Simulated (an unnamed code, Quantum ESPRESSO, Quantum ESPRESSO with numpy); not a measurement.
# Mg3PN (invented, antiperovskite type): Seebeck coefficient, 600 K against p-type doping, fitted and tested on a withheld row

System: Mg3PN (invented, antiperovskite type), 1 P, 1 N and 3 Mg in the cell, space group Pm-3m. Cell as run: a = 4.110, b = 4.110, c = 4.110 Å, angles 90.0, 90.0, 90.0°, 5 atoms.

Method: DFT LDA, scalar-relativistic, plane waves, PseudoDojo norm-conserving pseudopotentials (Quantum ESPRESSO 7.5 and the unnamed code). Semilocal functionals usually give gaps that are too small, and light masses that are too light along with them. The structure was built on a prototype and is not known to exist; its stability against other structures was not tested. Without spin–orbit coupling the valence top is threefold; the coupling would split off one band and change the heavy-hole masses.

Boltzmann transport in rigid bands with a constant relaxation time, without phonon drag. Mean of the diagonal.

Results; the value marked ? is withheld:

```tsv
p-type doping (cm⁻³)	Seebeck coefficient, 600 K (μV/K)
1.000e17	826.3
1.000e18	627.9
3.000e18	533.4
1.000e19	430.0
3.000e19	336.4
1.000e20	?
3.000e20	154.3
1.000e21	90.6
```

Q: What Seebeck coefficient, 600 K should the row at p-type doping = 1.000e20 cm⁻³ hold? Fit a suitable law to the other rows.

**Law.** For a non-degenerate semiconductor the Seebeck coefficient moves by (k/e) ln 10 = 198 μV/K for each decade of carriers, a straight line in log10 n. Only rows with |S| over 200 μV/K (a picked bound, near the onset of degeneracy) and past any maximum of |S| are used. In symbols, S = c0 + c1 log10 n, with Seebeck coefficient, 600 K in μV/K.

**Fit.** Least squares on 5 rows: the means are 18.3908 for log10 n and 550.8 for the value; the sums about the means are Sxx = 3.64543 and Sxy = -721.269. So c1 = Sxy/Sxx = -197.855 and c0 = 550.8 − c1 × 18.3908 = 4189.52.

```tsv
p-type doping (cm⁻³)	log10 n	computed	fit	computed − fit
1.000e17	17	826.3	825.99	0.31
1.000e18	18	627.9	628.13	-0.23
3.000e18	18.477	533.4	533.75	-0.35
1.000e19	19	430.0	430.28	-0.28
3.000e19	19.477	336.4	335.90	0.50
```

The slope is -198 μV/K a decade, 100 % of the non-degenerate 198.

**Prediction.** At p-type doping = 1.000e20 cm⁻³, log10 n = 20, so the law predicts 232.42 μV/K. The computed value is 236.7 μV/K, 4.28 above the prediction (1.8 % of it). The row lies beyond the fitted rows, so this is an extrapolation. The miss is 12 times the rms residual of the fit, 0.35.

Measured cost of this study's runs, whether or not they are used above (Quantum ESPRESSO's pw.x, LDA, Mg3PN, 5 atoms, cutoff 84 Ry), all on 4 MPI ranks of Arm Neoverse V1, shared host:

| run | k-mesh | dense mesh | runs | wall time |
| --- | --- | --- | --- | --- |
| SCF | 4×4×4 | – | 1 | 6.8 s |
| cell relaxation | 6×6×6 | – | 1 | 81 s |
| SCF | 6×6×6 | – | 1 | 14 s |
| states at fixed density | 12×12×12 | 12×12×12 | 1 | 32 s |
| bands at fixed density | – | – | 2 | 19 to 80 s each |

Each time is that of one step. Some steps read the files of earlier runs, which need not all be listed here.

[Launcher and loader lines and one remark on files are left out of these logs.]

[Logs are printed without paths, hosts, clocks, repeated set-up lines and the standing remarks that a program may print on its own settings, such as how far it seeks lower states.]

[Hosts, paths, dates, database ids (printed as entryN), source tags and the programs' standing remarks are cut or masked in the printed files.]
